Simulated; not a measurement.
# C(110) slab, H on both faces: relax, then compare functionals

The script relaxes the structure on one functional and then asks how far other functionals disagree on that geometry.

Method: Kohn-Sham DFT, PBE+D4, PAW set soft_1, plane waves; other functionals as single points.

### Step 1. Set-up

The cell holds 300 atoms: 240 C and 60 H. Its edges and angles: a = 12.611 Å, b = 10.701 Å, c = 20.608 Å, α = 90.0°, β = 90.0°, γ = 90.0°. Diamond-structure C (a = 3.567 A), (110) slab of 8 atomic planes, 5 x 3 surface cells, H on the broken bonds of both faces, 10 A of vacuum; displaced by a Gaussian of 0.02 A. Regions: slab, 240 atoms (240 C); hydrogen, 60 atoms (60 H). Vacuum lies along c.

### Step 2. The script

ASE makes the structure inside the script; the seeds are typed, so the same atoms come back each time. Only Γ is sampled; the cell is 10.7 Å or more across in its periodic directions. Occupations are fixed because a gap is expected. A dispersion term (D4) is added as well, though little in this cell is weakly bound. The PAW files are read from a folder beside the script (unnamed code's set soft_1), and the density starts from superposed atoms. These files were made with PBE and serve the other functionals as an approximation. No cutoff is typed, so the potentials' recommended one is used (420 eV, 500 eV under r2SCAN). Relaxations have a force tolerance of 0.05 eV/Å and at most 80 steps, at fixed cell. Other functionals then run as single points, where residual forces hint at how far their own minimum lies, scaled by the stiffness.

File study.py:

```python
import time
import warnings
import numpy as np
from ase import Atoms
from ase.build import bulk, make_supercell, surface
from ase.neighborlist import neighbor_list
import dft as az

warnings.simplefilter("ignore", az.DeckWarning)
u = bulk('C', 'diamond', a=3.567)
u.positions += np.array([0.0022, 0.0022, 0.0043]) @ u.cell[:]; u.wrap(eps=1e-6)
full = surface(u, [1, 1, 2], 10, vacuum=5)
full.set_cell(full.cell.cellpar(), scale_atoms=True)  # standard orientation
full.set_tags(0)
full = make_supercell(full, [[5, 0, 0], [3, 3, 0], [0, 0, 1]])
full.set_cell(full.cell.cellpar(), scale_atoms=True)  # standard orientation
z = full.positions[:, 2] - full.positions[:, 2].min()
keep = (z > 1.16) & (z < 10.19)
i, j, D = neighbor_list('ijD', full, 1.78)
miss = keep[i] & ~keep[j]
bond = {'C': 1.09}
caps = [full.positions[a] + d / np.linalg.norm(d) * bond[full[a].symbol] for a, d in zip(i[miss], D[miss])]
atoms = full[keep] + Atoms('H' * len(caps), caps)
atoms.set_tags([0] * keep.sum() + [1] * len(caps))
atoms.center(vacuum=5, axis=2); atoms.pbc = True
atoms.rattle(0.02, seed=50031)
atoms.wrap()
bond_cut = {('C', 'C'): 1.85, ('C', 'H'): 1.34}  # longest bond (A)
print(atoms.get_chemical_formula(), "-", len(atoms), "atoms; cell", atoms.cell.cellpar().round(3))

def setup(atoms):
    return (
        az.Crystal.from_ase(atoms)
        .calculation()
        .functional("pbe", dispersion="d4")
        .pseudopotentials("paw", paw={"folder": "./paw"}, xc_functional="pbe")
        .kpoints(1, 1, 1)
        .occupations("fixed")
    )

def relaxed(atoms):
    steps = []
    calc = setup(atoms).relax(force_tolerance=0.05, max_steps=80).forces()
    keep = lambda event: steps.append(event["data"]) if event["event"] == "relax_step" and event["data"].get("accepted", True) else None
    try:
        az.Session.from_yaml(calc.to_yaml()).plan(threads=4).execute(on_event=keep)
    except az.NonConvergedError as error:
        print("relaxation stopped at the step limit:", str(error).split(". ")[0])
    final = atoms.copy()
    final.set_cell(steps[-1].get("cell_ang", atoms.cell))
    final.positions = steps[-1]["positions_ang"]
    print(f"{len(steps)} steps, energy change {steps[-1]['lagrangian_ev'] - steps[0]['lagrangian_ev']:+.3f} eV, largest force component {steps[-1]['allowed_force_max_ev_ang']:.3f} eV/A", flush=True)
    return final

def gap_of(report):
    e = np.concatenate(report["eigenvalues_ev"]); f = np.concatenate(report["occupations"])
    f = f / f.max()  # a half-filled level counts on both sides, so the gap is then zero
    return e[f > 0.3].max(), e[f < 0.7].min()

free = atoms.copy()
free.set_constraint()
before = setup(free).forces().band_table().run(threads=4).report
start = time.time()
final = relaxed(atoms)
final.set_constraint()
print(f"relaxation took {time.time() - start:.0f} s; cell now", final.cell.cellpar().round(3))
after = setup(final).forces().band_table().run(threads=4).report
print("              F (eV/atom)  largest force  gap (eV)")
for name, r in (("as built", before), ("relaxed", after)):
    homo, lumo = gap_of(r)
    print(f"{name:12s} {r['free_energy_ev'] / len(atoms):12.5f} {np.linalg.norm(r['forces_ev_ang'], axis=1).max():14.3f} {max(lumo - homo, 0):9.3f}")

def bonds(a):
    i, j, d = neighbor_list("ijd", a, bond_cut)
    pair = np.array(["-".join(sorted(p)) for p in zip(np.array(a.symbols)[i], np.array(a.symbols)[j])])
    return {str(p): (int((pair == p).sum() // 2), round(float(d[pair == p].mean()), 3), round(float(d[pair == p].std()), 3)) for p in sorted(set(pair))}

print("bonds as built (count, mean, spread):", bonds(atoms))
print("bonds relaxed:                       ", bonds(final))
print("other functionals on the relaxed geometry")
print("    functional  rms force (eV/A)  gap (eV)  time (s)")
for xc, vdw in [("r2scan", "d4"), ("pbesol", None), ("rpbe", None)]:
    start = time.time()
    try:
        r = setup(final).functional(xc, dispersion=vdw or 'none').forces().band_table().run(threads=4).report
    except az.DftError as error:
        print(xc, 'failed:', str(error)[:110])
        continue
    homo, lumo = gap_of(r)
    print(f"{xc + ('+' + vdw if vdw else ''):>14s} {np.sqrt(np.mean(np.square(r['forces_ev_ang']))):17.3f} {max(lumo - homo, 0):9.3f} {time.time() - start:9.1f}", flush=True)
```

On the command line:

```console
> python study.py
```

Output:

```text
C240H60 - 300 atoms; cell [12.611 10.701 20.608 90.    90.    90.   ]
4 steps, energy change -8.786 eV, largest force component 0.041 eV/A
relaxation took 85 s; cell now [12.611 10.701 20.608 90.    90.    90.   ]
              F (eV/atom)  largest force  gap (eV)
as built       -203.99218          5.139     2.008
relaxed        -204.02147          0.041     2.064
bonds as built (count, mean, spread): {'C-C': (450, 1.546, 0.029), 'C-H': (60, 1.085, 0.031)}
bonds relaxed:                        {'C-C': (450, 1.539, 0.007), 'C-H': (60, 1.099, 0.0)}
other functionals on the relaxed geometry
    functional  rms force (eV/A)  gap (eV)  time (s)
     r2scan+d4             0.077     2.487      67.2
        pbesol             0.073     2.105      29.0
          rpbe             0.068     1.917      28.6
```

The job ended after 4.6 min (4 threads of Intel Xeon Platinum 8559C (Emerald Rapids), shared host; peak memory 9.5 GiB).

### Step 3. Looking at the results

The atoms that moved most (Å):

| atom | dx | dy | dz | length |
| --- | --- | --- | --- | --- |
| C207 | -0.047 | -0.039 | -0.088 | 0.107 |
| C160 | 0.001 | 0.006 | -0.101 | 0.101 |
| C49 | -0.022 | 0.018 | 0.091 | 0.095 |
| C114 | -0.014 | 0.034 | 0.082 | 0.090 |
| C48 | -0.019 | 0.045 | -0.070 | 0.085 |
| C15 | -0.024 | -0.053 | -0.060 | 0.084 |
| C177 | 0.015 | -0.043 | 0.069 | 0.083 |
| H272 | 0.020 | 0.076 | -0.024 | 0.082 |

These labels count atoms from 1, where the script counts from 0.

### Step 4. Summary of results

| Item | Value |
| --- | --- |
| energy gained by relaxing | 29.3 meV/atom |
| largest force | 5.1 → 0.041 eV/Å |
| gap on the mesh | 2.01 → 2.06 eV |
| residual force on the relaxed geometry | 0.068 eV/Å (RPBE) to 0.077 eV/Å (r2SCAN+D4) |
| gap under the other functionals | 1.92 eV (RPBE) to 2.49 eV (r2SCAN+D4) |

What this shows: Relaxing lowers the energy by 29.3 meV/atom over 4 accepted steps, the start counted, which includes undoing the random displacements of the start. Mean bond lengths within the typed cutoffs (spread in brackets): C-C 1.546 (0.029) → 1.539 (0.007) Å; C-H 1.085 (0.031) → 1.099 (0.000) Å. Relaxing widens the gap by 0.056 eV. On that geometry r2SCAN+D4 leaves the largest residual forces, 0.077 eV/Å r.m.s. against 0.0094 for the functional that relaxed it. The other functionals move the gap by up to 0.42 eV, against 0.056 eV for the relaxation. Part of the relaxation's effect on the gap and on the spread of bonds only undoes the random displacements. Unless the band edges fold onto the sampled k-points, the gap at this level is narrower than the printed one, by up to an eV in wide bands, and a small gap may close. Local and semilocal functionals put gaps too low. The files' partial waves and projectors were made with PBE, which enters the differences between functionals, as does r2SCAN's higher cutoff. In a slab, wire or cluster the gap can be set by surface or vacuum states and not by the bulk bands. The k-sampling is coarse for a crystal this narrow and wasn't tested: gaps can be off by tenths of an eV or more and small forces by their own size; differences on the same mesh are the more reliable part, a hybrid's apart. Single points without a dispersion term differ from the relaxing run in that too.

[Logs are printed without paths, hosts, clocks, repeated set-up lines and the standing remarks that a program may print on its own settings, such as how far it seeks lower states.]

[Hosts, paths, dates, database ids (printed as entryN), source tags and the programs' standing remarks are cut or masked in the printed files.]

[Scripts of this kind were picked in part by their result: those with far moves, changed bonds, near-zero gaps or large misses at database cells are mostly left out.]
